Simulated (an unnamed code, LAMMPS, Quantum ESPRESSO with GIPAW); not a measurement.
# What 17O and 137Ba NMR sees in a model aluminosilicate glass

The model is an aluminosilicate glass of 25 atoms, Si4Al2Ba4O15, relaxed by DFT.

```
Si Al Ba O
1.0
     7.23551    0.04473    0.55424
     0.04473    7.17367   -0.21647
     0.55424   -0.21647    7.76517
Si Al Ba O
4 2 4 15
Direct
  0.76902 0.16267 0.64297
  0.50595 0.87429 0.10403
  0.32262 0.59781 0.86053
  0.97034 0.36757 0.34669
  0.41790 0.19892 0.91487
  0.00866 0.32885 0.93867
  0.77430 0.65590 0.70924
  0.45739 0.43735 0.32369
  0.00101 0.87784 0.18716
  0.25234 0.95962 0.57755
  0.09593 0.56110 0.89870
  0.84495 0.29328 0.79603
  0.71648 0.79966 0.03547
  0.35625 0.80274 0.96295
  0.14652 0.23798 0.37663
  0.77185 0.30601 0.47939
  0.41468 0.80128 0.29009
  0.48908 0.10343 0.09811
  0.18494 0.15782 0.88886
  0.88424 0.97152 0.57972
  0.43441 0.44383 0.95786
  0.90417 0.31834 0.15568
  0.99454 0.58997 0.38700
  0.40507 0.61305 0.65734
  0.54706 0.12194 0.70925
```

Atoms are numbered through the whole cell, in this order.

```csv
atom,surroundings,further,mean bond (Å),bridge angle (°)
Ba7,Ba[8],-,2.875,-
Ba8,Ba[7],-,2.885,-
Ba9,Ba[9],-,3.037,-
Ba10,Ba[6],-,2.721,-
O11,bridging Al-O-Si,near 2 Ba,1.736,121
O12,bridging Al-O-Si,near 1 Ba,1.695,149
O13,non-bridging Si-O,near 2 Ba,1.618,-
O14,bridging Si-O-Si,near 1 Ba,1.694,133
O15,non-bridging Si-O,near 3 Ba,1.626,-
O16,bridging Si-O-Si,near 2 Ba,1.701,124
O17,non-bridging Si-O,near 3 Ba,1.620,-
O18,bridging Al-O-Si,near 1 Ba,1.705,119
O19,bridging Al-O-Al,near 2 Ba,1.754,123
O20,non-bridging Si-O,near 3 Ba,1.613,-
O21,bridging Al-O-Si,near 2 Ba,1.713,123
O22,bridging Al-O-Si,near 2 Ba,1.702,135
O23,non-bridging Si-O,near 2 Ba,1.625,-
O24,non-bridging Si-O,near 3 Ba,1.618,-
O25,bridging Al-O-Si,near 1 Ba,1.720,126
```

Estimate the calculated NMR parameters of the sites listed (PBE; shieldings by GIPAW, field gradients by a separate PAW run).

σ_iso holds no macroscopic shape term. C_Q is for 17O and 137Ba.

```csv
atom,σ_iso (ppm),span (ppm),C_Q (MHz),η_Q
Ba7,5004,177,59.1,0.19
Ba8,5180,317,-51.2,0.24
Ba9,5224,305,41.2,0.21
Ba10,5004,317,90.5,0.65
O11,176.4,38.8,-3.45,0.65
O12,179.4,27.7,-4.39,0.20
O13,56.9,149.4,-2.85,0.28
O14,153.6,41.5,-4.95,0.35
O15,67.3,108.4,-2.93,0.20
O16,153.5,28.2,-4.31,0.66
O17,56.7,108.0,-2.53,0.08
O18,178.0,60.2,-3.54,0.84
O19,162.3,78.9,-1.84,0.56
O20,68.6,92.5,-2.96,0.42
O21,162.3,49.2,-3.30,0.47
O22,186.7,51.9,-3.69,0.21
O23,73.8,113.1,-2.61,0.16
O24,73.1,45.5,-2.87,0.19
O25,173.6,77.4,-3.61,0.41
```

Non-bridging oxygens have smaller couplings than bridging ones (mean P_Q 2.8 against 3.8 MHz), as their bonds to the modifiers are more ionic. Al-O-Si bridges have a mean P_Q of 3.8 MHz and Si-O-Si bridges 4.8 MHz, the drop that parts them in ¹⁷O MQMAS. A cell this small, quenched at 50 K/ps, samples local units but gives no reliable shares of them. Strain and the lack of motion tend to raise the couplings of tetrahedral and modifier sites above measured ones. In tests on four oxide crystals this set-up gave field gradients 4 to 9 % above those of a second PAW code at oxygen, and 6 % below at Al in corundum. Spin-orbit coupling is missing, which matters for the heavy atoms and their light neighbours. Semilocal functionals place the empty d states of Ba too low, which deshields neighbouring O and F too much. The k mesh (2×2×2, shifted) is coarse and was not converged for this cell.

Measured cost of this study's runs, whether or not they are used above (PBE, Ba4Al2Si4O15, 25 atoms, k-mesh 2×2×2), on shared hosts:

| program | run | cutoff | hardware | wall time |
| --- | --- | --- | --- | --- |
| unnamed code | SCF and fields at the nuclei | 420 eV | 4 threads of Arm Neoverse V1 | 11 s |

Each time is that of one step. Some steps read the files of earlier runs, which need not all be listed here.

[Logs are printed without paths, hosts, clocks, repeated set-up lines and the standing remarks that a program may print on its own settings, such as how far it seeks lower states.]

[Hosts, paths, dates, database ids (printed as entryN), source tags and the programs' standing remarks are cut or masked in the printed files.]

[Where a shifted k mesh is named, it is that of the shielding runs; field gradients and relaxations by the unnamed code can have run on the unshifted mesh.]

[This study's Quantum ESPRESSO runs used a patched development version (8.0dev).]
